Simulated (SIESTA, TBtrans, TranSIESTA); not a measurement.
## Green-function transport: C8 chain between two Si chains

Aim: the current through C8 chain between two Si chains as the bias grows, with the potential solved under bias. The current runs along the third cell vector; the first and last atoms are layers of the leads.

Method: PBE, numerical atomic orbitals (SZP), PseudoDojo norm-conserving files converted to PSML; Green functions with half-infinite leads, in the first sound run; inputs show where later runs differ, in SIESTA 5.4.2, TranSIESTA 5.4.2 and TBtrans 5.4.2.

### 1. The structure

The cell holds 20 atoms: 12 Si and 8 C. Its edges and angles: a = 9.000 Å, b = 9.000 Å, c = 36.503 Å, α = 90.0°, β = 90.0°, γ = 90.0°. Regions: left electrode layer, 4 atoms (4 Si); scattering region, 12 atoms (4 Si and 8 C); right electrode layer, 4 atoms (4 Si). Vacuum lies along a and b. The structure's axis is c.

Structure file:

```xyz
20
Lattice="9.0000 0.0000 0.0000 0.0000 9.0000 0.0000 0.0000 0.0000 36.5030" Properties=species:S:1:pos:R:3
Si    4.5000    4.5000    1.1000
Si    4.5000    4.5000    3.3000
Si    4.5000    4.5000    5.5000
Si    4.5000    4.5000    7.7000
Si    4.5000    4.5000    9.9000
Si    4.5000    4.5000   12.1000
C     4.5000    4.5000   13.7815
C     4.5000    4.5000   15.0115
C     4.5000    4.5000   16.3515
C     4.5000    4.5000   17.5815
C     4.5000    4.5000   18.9215
C     4.5000    4.5000   20.1515
C     4.5000    4.5000   21.4915
C     4.5000    4.5000   22.7215
Si    4.5000    4.5000   24.4030
Si    4.5000    4.5000   26.6030
Si    4.5000    4.5000   28.8030
Si    4.5000    4.5000   31.0030
Si    4.5000    4.5000   33.2030
Si    4.5000    4.5000   35.4030
```

### 2. The electrode

The half-infinite leads enter through self-energies, which come from the Hamiltonian of one bulk principal layer. This run also gives the lead's Fermi level, to which the junction is matched.

The input, ELEC.fdf:

```
SystemLabel ELEC
NumberOfAtoms 4
NumberOfSpecies 2
%block ChemicalSpeciesLabel
  1 14 Si
  2 6 C
%endblock ChemicalSpeciesLabel
LatticeConstant 1.0 Ang
%block LatticeVectors
  9.000000 0.000000 0.000000
  0.000000 9.000000 0.000000
  0.000000 0.000000 8.800000
%endblock LatticeVectors
AtomicCoordinatesFormat Ang
%block AtomicCoordinatesAndAtomicSpecies
  4.500000 4.500000 1.100000 1
  4.500000 4.500000 3.300000 1
  4.500000 4.500000 5.500000 1
  4.500000 4.500000 7.700000 1
%endblock AtomicCoordinatesAndAtomicSpecies
XC.Functional GGA
XC.Authors PBE
PAO.BasisSize SZP
PAO.EnergyShift 0.01 Ry
PAO.SplitNorm 0.15
Mesh.Cutoff 250 Ry
ElectronicTemperature 300 K
Spin non-polarized
MaxSCFIterations 200
SCF.MustConverge true
SCF.DM.Tolerance 0.0001
SCF.H.Tolerance 0.001 eV
SCF.Mixer.Method Pulay
SCF.Mixer.Weight 0.1
SCF.Mixer.History 10
WriteMullikenPop 1
%block kgrid.MonkhorstPack
  1 0 0 0.0
  0 1 0 0.0
  0 0 36 0.0
%endblock kgrid.MonkhorstPack
Diag.ParallelOverK true
TS.HS.Save true
TS.DE.Save true
```

The run is started by

```sh
> OMP_NUM_THREADS=1 mpirun -n 2 siesta ELEC.fdf > main.lead.out
```

What it wrote:

```text
[set-up: chosen lines alone; mixer, timer, moment and ruler lines and repeats of a warning are left out throughout]
                           *  WELCOME TO SIESTA  *
reinit: Reading from file ELEC.fdf
reinit: System Label: ELEC
%block PAO.Basis                 # Define Basis set
# WARNING: This information might be incomplete!
Si                    2                    # Species label, number of l-shells
 n=3   0   1                         # n, l, Nzeta
   5.392
   1.000
 n=3   1   1 P   1                   # n, l, Nzeta, Polarization, NzetaPol
   6.844
   1.000
C                     2                    # Species label, number of l-shells
 n=2   0   1                         # n, l, Nzeta
   4.484
   1.000
 n=2   1   1 P   1                   # n, l, Nzeta, Polarization, NzetaPol
   5.436
   1.000
%endblock PAO.Basis
siesta: System type = chain
initatomlists: Number of atoms, orbitals, and projectors:      4    36    72
redata: Spin configuration                          = none
redata: Mesh Cutoff                                 =   250.0000 Ry
redata: Max. number of SCF Iter                     =      200
Total number of electrons:    16.000000
siesta: k-grid: Number of k-points = 19
Attempting to read DM from file... Failed...
InitMesh: MESH = 90 x 90 x 90 = 729000
InitMesh: Mesh cutoff (required, used) =   250.000   276.377 Ry
[...]
iscf     Eharris(eV)        E_KS(eV)     FreeEng(eV)     dDmax    Ef(eV) dHmax(eV)
   scf:    1     -448.979943     -449.636191     -449.642795  0.772696 -4.595237  1.006901
   scf:    2     -449.642660     -449.639441     -449.646229  0.003331 -4.673488  0.897200
   scf:    3     -449.669298     -449.655805     -449.662470  0.038800 -5.331281  0.030771
   scf:    4     -449.625974     -449.642274     -449.649825  0.027965 -4.934731  0.624378
   scf:    5     -449.667448     -449.655983     -449.662670  0.026924 -5.333526  0.005633
mix: Pulay -- inversion failed, > SVD [rank/size] 2 / 4
   scf:    6     -449.655968     -449.655975     -449.662670  0.000170 -5.330113  0.000170
   scf:    7     -449.655975     -449.655975     -449.662670  0.000005 -5.330020  0.000027
SCF Convergence by DM+H criterion
max |DM_out - DM_in|         :     0.0000051084
max |H_out - H_in|      (eV) :     0.0000272590
SCF cycle converged after 7 iterations
[...]
siesta: E_KS(eV) =             -449.6560
[...]
Max    0.000821    constrained
[...]
siesta: Final energy (eV):
siesta:  Band Struct. =    -150.376570
siesta:       Kinetic =     146.761230
siesta:       Hartree =     314.940720
siesta:         Edftu =       0.000000
siesta:       Eso     =       0.000000
siesta:    Ext. field =       0.000000
siesta:         Exch. =    -138.561216
siesta:         Corr. =     -17.731321
siesta:     Bulk bias =       0.000000
siesta:   Exch.-corr. =    -156.292537
siesta:  Ion-electron =    -767.038376
siesta:       Ion-ion =      11.972988
siesta:       Ekinion =       0.000000
siesta: D3 dispersion =       0.000000
siesta:         Total =    -449.655975
siesta:         Fermi =      -5.330020
[...]
WARNING: BASIS_ENTHALPY and BASIS_HARRIS_ENTHALPY files are deprecated. They will be removed in future releases.
[...]
Mulliken Atomic Populations:
Atom #   charge [q] valence [e]  Species
     1     0.000000    4.000000  Si
     2    -0.000000    4.000000  Si
     3     0.000000    4.000000  Si
     4    -0.000000    4.000000  Si
--------------------
 Total     0.000000
[...]
Job completed
Job completed
```

Run time: 4.5 s. Hardware: 2 MPI ranks of Arm Neoverse V1, shared host; peak memory 0.42 GiB.

This step gave:

* free energy: -449.6627 eV
* Fermi energy: -5.330 eV
* orbitals: 36
* largest coupling past the next principal layer: 0 eV

SIESTA lists orbital radii in bohr. The longest on the lead's atoms, 6.84 bohr, is 3.62 Å, so two such orbitals overlap up to 7.24 Å; the nearest atoms of layers two apart are 11.00 Å apart. The projectors of the pseudopotentials let the Hamiltonian reach a little farther than the overlap.

A principal layer may touch only the next one. The stored Hamiltonian has no element past the next layer.

### 3. Self-consistent junction, 0 V

This step: PBE, numerical atomic orbitals (SZP), PseudoDojo norm-conserving files converted to PSML; open system by non-equilibrium Green functions (TranSIESTA 5.4.2).

Now the junction itself. A periodic cycle gives a start, then the density is found from Green functions with open boundaries, summed on a complex contour that starts below the deepest valence shell.

The input, DEV.fdf:

```
SystemLabel DEV
NumberOfAtoms 20
NumberOfSpecies 2
%block ChemicalSpeciesLabel
  1 14 Si
  2 6 C
%endblock ChemicalSpeciesLabel
LatticeConstant 1.0 Ang
%block LatticeVectors
  9.000000 0.000000 0.000000
  0.000000 9.000000 0.000000
  0.000000 0.000000 36.503000
%endblock LatticeVectors
AtomicCoordinatesFormat Ang
%block AtomicCoordinatesAndAtomicSpecies
  4.500000 4.500000 1.100000 1
  4.500000 4.500000 3.300000 1
  4.500000 4.500000 5.500000 1
  4.500000 4.500000 7.700000 1
  4.500000 4.500000 9.900000 1
  4.500000 4.500000 12.100000 1
  4.500000 4.500000 13.781500 2
  4.500000 4.500000 15.011500 2
  4.500000 4.500000 16.351500 2
  4.500000 4.500000 17.581500 2
  4.500000 4.500000 18.921500 2
  4.500000 4.500000 20.151500 2
  4.500000 4.500000 21.491500 2
  4.500000 4.500000 22.721500 2
  4.500000 4.500000 24.403000 1
  4.500000 4.500000 26.603000 1
  4.500000 4.500000 28.803000 1
  4.500000 4.500000 31.003000 1
  4.500000 4.500000 33.203000 1
  4.500000 4.500000 35.403000 1
%endblock AtomicCoordinatesAndAtomicSpecies
XC.Functional GGA
XC.Authors PBE
PAO.BasisSize SZP
PAO.EnergyShift 0.01 Ry
PAO.SplitNorm 0.15
Mesh.Cutoff 250 Ry
ElectronicTemperature 300 K
Spin non-polarized
MaxSCFIterations 200
SCF.MustConverge true
SCF.DM.Tolerance 0.002
SCF.H.Tolerance 0.03 eV
TS.SCF.DM.Tolerance 0.0001
TS.SCF.H.Tolerance 2.205e-04 Ry
SCF.Mixer.Method Pulay
SCF.Mixer.Weight 0.1
SCF.Mixer.History 10
WriteMullikenPop 1
%block kgrid.MonkhorstPack
  1 0 0 0.0
  0 1 0 0.0
  0 0 5 0.0
%endblock kgrid.MonkhorstPack
%block TS.Elecs
  Left
  Right
%endblock TS.Elecs
%block TS.Elec.Left
  HS ELEC.TSHS
  DM-init bulk
  chemical-potential Left
  semi-inf-direction -A3
  electrode-position 1
  bulk true
  Eta 0.0001 eV
  Out-of-core true
  tbt.Out-of-core false
%endblock TS.Elec.Left
%block TS.Elec.Right
  HS ELEC.TSHS
  DM-init bulk
  chemical-potential Right
  semi-inf-direction +A3
  electrode-position end -1
  bulk true
  Eta 0.0001 eV
  Out-of-core true
  tbt.Out-of-core false
%endblock TS.Elec.Right
%block TS.ChemPots
  Left
  Right
%endblock TS.ChemPots
%block TS.ChemPot.Left
  mu V/2
  contour.eq
    begin
      C-Left
      T-Left
    end
%endblock TS.ChemPot.Left
%block TS.Contour.C-Left
  part circle
  from -30.0 eV + V/2 to -10 kT + V/2
  points 25
  method g-legendre
%endblock TS.Contour.C-Left
%block TS.Contour.T-Left
  part tail
  from prev to inf
  points 10
  method g-fermi
%endblock TS.Contour.T-Left
%block TS.ChemPot.Right
  mu -V/2
  contour.eq
    begin
      C-Right
      T-Right
    end
%endblock TS.ChemPot.Right
%block TS.Contour.C-Right
  part circle
  from -30.0 eV - V/2 to -10 kT - V/2
  points 25
  method g-legendre
%endblock TS.Contour.C-Right
%block TS.Contour.T-Right
  part tail
  from prev to inf
  points 10
  method g-fermi
%endblock TS.Contour.T-Right
TS.Elecs.Neglect.Principal true
TS.Contours.Eq.Pole 2.5 eV
%block TS.Contours.nEq
  neq
%endblock TS.Contours.nEq
%block TS.Contour.nEq.neq
  part line
  from -|V|/2 - 5 kT to |V|/2 + 5 kT
  delta 0.02 eV
  method mid-rule
%endblock TS.Contour.nEq.neq
SaveElectrostaticPotential true
DM.UseSaveDM true
SolutionMethod transiesta
TS.Voltage 0 eV
TS.SCF.dQ.Converge false
TS.Contours.nEq.Eta 0.005 eV
```

The run is started by

```sh
> OMP_NUM_THREADS=1 mpirun -n 2 siesta DEV.fdf > main.scf0.out
```

What it wrote:

```text
[set-up: chosen lines alone; mixer, timer, moment and ruler lines and repeats of a warning are left out throughout]
                           *  WELCOME TO SIESTA  *
reinit: Reading from file DEV.fdf
reinit: System Label: DEV
# WARNING: This information might be incomplete!
siesta: System type = chain
initatomlists: Number of atoms, orbitals, and projectors:     20   180   280
redata: Spin configuration                          = none
redata: Mesh Cutoff                                 =   250.0000 Ry
redata: Max. number of SCF Iter                     =      200
Total number of electrons:    80.000000
siesta: k-grid: Number of k-points = 3
ts: Voltage                                         =    0.0000 Volts
ts: Electronic temperature                          =  300.000000 K
ts: Solution method                                 =    BTD
ts:           >> Electrodes <<
ts: >> Left
ts:   Semi-infinite direction for electrode         = negative wrt. E3
ts:   Chemical shift                                =    0.000000 eV
ts:   Electronic temperature                        =  300.000000 K
ts:   Bulk H, S in electrode region                 =    T
ts: >> Right
ts:   Semi-infinite direction for electrode         = positive wrt. E3
ts:   Chemical shift                                =    0.000000 eV
ts:   Electronic temperature                        =  300.000000 K
ts:   Bulk H, S in electrode region                 =    T
ts:            >> Residual contour <<
ts:    Number of poles                              =   16
ts:          >> Equilibrium contour <<
 Left principal cell is perfect!
 Right principal cell is perfect!
Attempting to read DM, EDM from TSDE file... Failed...
Attempting to read DM from file... Failed...
transiesta: Initialization run using siesta
InitMesh: MESH = 90 x 90 x 360 = 2916000
InitMesh: Mesh cutoff (required, used) =   250.000   268.813 Ry
[...]
iscf     Eharris(eV)        E_KS(eV)     FreeEng(eV)     dDmax    Ef(eV) dHmax(eV)
   scf:    1    -2570.583861    -2615.066004    -2615.094137  1.406321 -4.732644 25.225200
   scf:    2    -2506.581527    -2604.093680    -2604.117046  0.234785 -4.241627 32.553999
   scf:    3    -2635.879132    -2635.937889    -2636.000415  0.212826 -4.786401  1.623481
   scf:    4    -2636.646668    -2636.634381    -2636.699415  0.071961 -4.759651  1.793810
   scf:    5    -2637.007820    -2636.837587    -2636.903373  0.024681 -4.852783  1.630645
   scf:    6    -2637.090298    -2637.003504    -2637.066935  0.038352 -5.050522  0.923065
   scf:    7    -2637.044037    -2637.036083    -2637.086829  0.048021 -5.278293  0.986784
   scf:    8    -2637.021034    -2637.050033    -2637.099105  0.009173 -5.371187  0.493251
   scf:    9    -2637.066887    -2637.060790    -2637.107590  0.007984 -5.386107  0.256868
   scf:   10    -2637.064114    -2637.063301    -2637.109449  0.001509 -5.384017  0.039572
   scf:   11    -2637.062076    -2637.063119    -2637.109158  0.001248 -5.387487  0.175262
   scf:   12    -2637.063596    -2637.063408    -2637.109541  0.000384 -5.389305  0.124131
   scf:   13    -2637.063500    -2637.063570    -2637.109956  0.000930 -5.392092  0.034471
   scf:   14    -2637.063220    -2637.063455    -2637.109951  0.000430 -5.394737  0.041793
   scf:   15    -2637.063484    -2637.063490    -2637.109992  0.000246 -5.393529  0.003977
SCF Convergence by DM+H criterion
max |DM_out - DM_in|         :     0.0002460885
max |H_out - H_in|      (eV) :     0.0039773278
SCF cycle converged after 15 iterations
[...]
*  WELCOME TO TRANSIESTA  *
[...]
transiesta: Initializing bulk DM in electrodes.
[...]
transiesta: Charge distribution, target =     80.00000
Total charge                  [Q]  :     79.97383
Device                        [D]  :     46.86566
Left                          [E1] :    14.79463
Left                 / device [C1] :     1.15677
Right                         [E2] :    14.79463
Right                / device [C2] :     1.15677
Other                         [O]  :      1.20537
Excess charge                [dQ]  : -2.61741E-02
ts-q:         D        E1        C1        E2        C2         dQ
ts-q:    46.721    14.795     1.182    14.795     1.182 -0.120E+00
[...]
iscf     Eharris(eV)        E_KS(eV)     FreeEng(eV)     dDmax    Ef(eV) dHmax(eV)
ts-scf:    1    -3050.342776    -3050.398083    -3050.398083  0.082294 -5.393529  0.639015
ts-q:    46.906    14.795     1.191    14.795     1.191  0.825E-01
ts-scf:    2    -3052.932099    -3051.732862    -3051.732862  0.016292 -5.393529  0.355130
ts-q:    46.810    14.795     1.190    14.795     1.190 -0.152E-01
ts-scf:    3    -3050.596044    -3051.160806    -3051.160806  0.006402 -5.393529  0.153887
ts-q:    46.829    14.795     1.190    14.795     1.190  0.440E-02
ts-scf:    4    -3051.387804    -3051.276824    -3051.276824  0.001631 -5.393529  0.100750
ts-q:    46.823    14.795     1.193    14.795     1.193  0.340E-02
ts-scf:    5    -3051.312314    -3051.294514    -3051.294514  0.001439 -5.393529  0.054980
ts-q:    46.826    14.795     1.195    14.795     1.195  0.104E-01
ts-scf:    6    -3051.421310    -3051.358758    -3051.358758  0.001249 -5.393529  0.010985
ts-q:    46.823    14.795     1.195    14.795     1.195  0.690E-02
ts-scf:    7    -3051.308619    -3051.333296    -3051.333296  0.000318 -5.393529  0.008704
ts-q:    46.825    14.795     1.195    14.795     1.195  0.842E-02
ts-scf:    8    -3051.349485    -3051.341566    -3051.341566  0.000184 -5.393529  0.003111
ts-q:    46.826    14.795     1.194    14.795     1.195  0.934E-02
ts-scf:    9    -3051.350319    -3051.346050    -3051.346050  0.000150 -5.393529  0.005002
ts-q:    46.825    14.795     1.194    14.795     1.194  0.839E-02
ts-scf:   10    -3051.330019    -3051.337926    -3051.337926  0.000125 -5.393529  0.000694
ts-q:    46.825    14.795     1.194    14.795     1.194  0.817E-02
ts-scf:   11    -3051.335729    -3051.336802    -3051.336802  0.000045 -5.393529  0.000628
SCF Convergence by DM+H criterion
max |DM_out - DM_in|         :     0.0000449801
max |H_out - H_in|      (eV) :     0.0006277590
     Q(TS) - Q(dev)          :     0.0081732510
SCF cycle converged after 11 iterations
[...]
siesta: E_KS(eV) =            -2637.3204
[...]
Max    5.982987    constrained
[...]
Max    5.982987    constrained
[...]
transiesta: Charge distribution, target =     80.00000
Total charge                  [Q]  :     80.00817
Device                        [D]  :     46.82507
Left                          [E1] :    14.79463
Left                 / device [C1] :     1.19423
Right                         [E2] :    14.79463
Right                / device [C2] :     1.19423
Other                         [O]  :      1.20537
Excess charge                [dQ]  :  8.17325E-03
[...]
siesta: Final energy (eV):
siesta:  Band Struct. =    -901.229106
siesta:       Kinetic =    1250.855601
siesta:       Hartree =    2891.427909
siesta:         Edftu =       0.000000
siesta:       Eso     =       0.000000
siesta:    Ext. field =       0.000000
siesta:         Exch. =    -822.621213
siesta:         Corr. =     -90.514769
siesta:     Bulk bias =       0.000000
siesta:   Exch.-corr. =    -913.135982
siesta:  Ion-electron =   -6973.786754
siesta:       Ion-ion =    1107.318860
siesta:       Ekinion =       0.000000
siesta: D3 dispersion =       0.000000
siesta:         Total =   -2637.320365
ts:         E-dN  =       0.000000
ts:     Band Stru =    -610.282013
ts:       Kinetic =     966.278518
ts:      Ion-elec =   -7103.226107
ts:         Total =   -3051.336802
siesta:         Fermi =      -5.393529
siesta: Atomic forces (eV/Ang):
siesta:      1    0.000000   -0.000000    0.000142
siesta:      2   -0.000000   -0.000000    0.000714
siesta:      3    0.000000    0.000000    0.016411
siesta:      4   -0.000000    0.000000   -0.075784
siesta:      5   -0.000000   -0.000000    0.991617
siesta:      6   -0.000000   -0.000000   -3.032595
siesta:      7    0.000000    0.000000   -4.209400
siesta:      8   -0.000000    0.000000    5.982987
siesta:      9   -0.000000    0.000000   -5.190453
siesta:     10    0.000000    0.000000    5.327779
siesta:     11   -0.000000    0.000000   -5.327779
siesta:     12    0.000000    0.000000    5.190454
siesta:     13    0.000000   -0.000000   -5.982987
siesta:     14   -0.000000   -0.000000    4.209401
siesta:     15    0.000000   -0.000000    3.032596
siesta:     16    0.000000    0.000000   -0.991617
siesta:     17    0.000000    0.000000    0.075784
siesta:     18   -0.000000    0.000000   -0.016412
siesta:     19    0.000000    0.000000   -0.000714
siesta:     20   -0.000000   -0.000000   -0.000142
siesta: ----------------------------------------
siesta:    Tot    0.000000    0.000000   -0.000000
[...]
WARNING: BASIS_ENTHALPY and BASIS_HARRIS_ENTHALPY files are deprecated. They will be removed in future releases.
[...]
Mulliken Atomic Populations:
Atom #   charge [q] valence [e]  Species
     1     0.000000    4.000000  Si
     2     0.000001    3.999999  Si
     3    -0.001014    4.001014  Si
     4     0.006580    3.993420  Si
     5     0.005255    3.994745  Si
     6     0.458584    3.541416  Si
     7    -0.375602    4.375602  C
     8    -0.051616    4.051616  C
     9    -0.027824    4.027824  C
    10    -0.018451    4.018451  C
    11    -0.018451    4.018451  C
    12    -0.027824    4.027824  C
    13    -0.051616    4.051616  C
    14    -0.375602    4.375602  C
    15     0.458584    3.541416  Si
    16     0.005255    3.994745  Si
    17     0.006580    3.993420  Si
    18    -0.001014    4.001014  Si
    19     0.000001    3.999999  Si
    20    -0.000000    4.000000  Si
--------------------
 Total    -0.008173
[...]
dhscf: Vacuum level (max, mean) =    1.073096    0.350085 eV
[...]
Job completed
Job completed
```

Run time: 39 s. Hardware: 2 MPI ranks; peak memory 0.79 GiB.

Numbers from this step:

```yaml
orbitals: 180
excess_charge_of_the_open_region: 0.00817 e
```

The open region is not held to a fixed charge; it ends 0.0082 electron over neutrality, which is small. The largest force on an atom between the electrode layers and over 3 Å from them is 6.0 eV/Å, so this geometry lies far from its minimum at this level.

(Continued in part 2 of 4.)

[Logs are printed without paths, hosts, clocks, repeated set-up lines and the standing remarks that a program may print on its own settings, such as how far it seeks lower states.]

[Hosts, paths, dates, database ids (printed as entryN), source tags and the programs' standing remarks are cut or masked in the printed files.]

[The hand estimate by Mott's formula is printed only where it lies within 25 % of the full integral.]
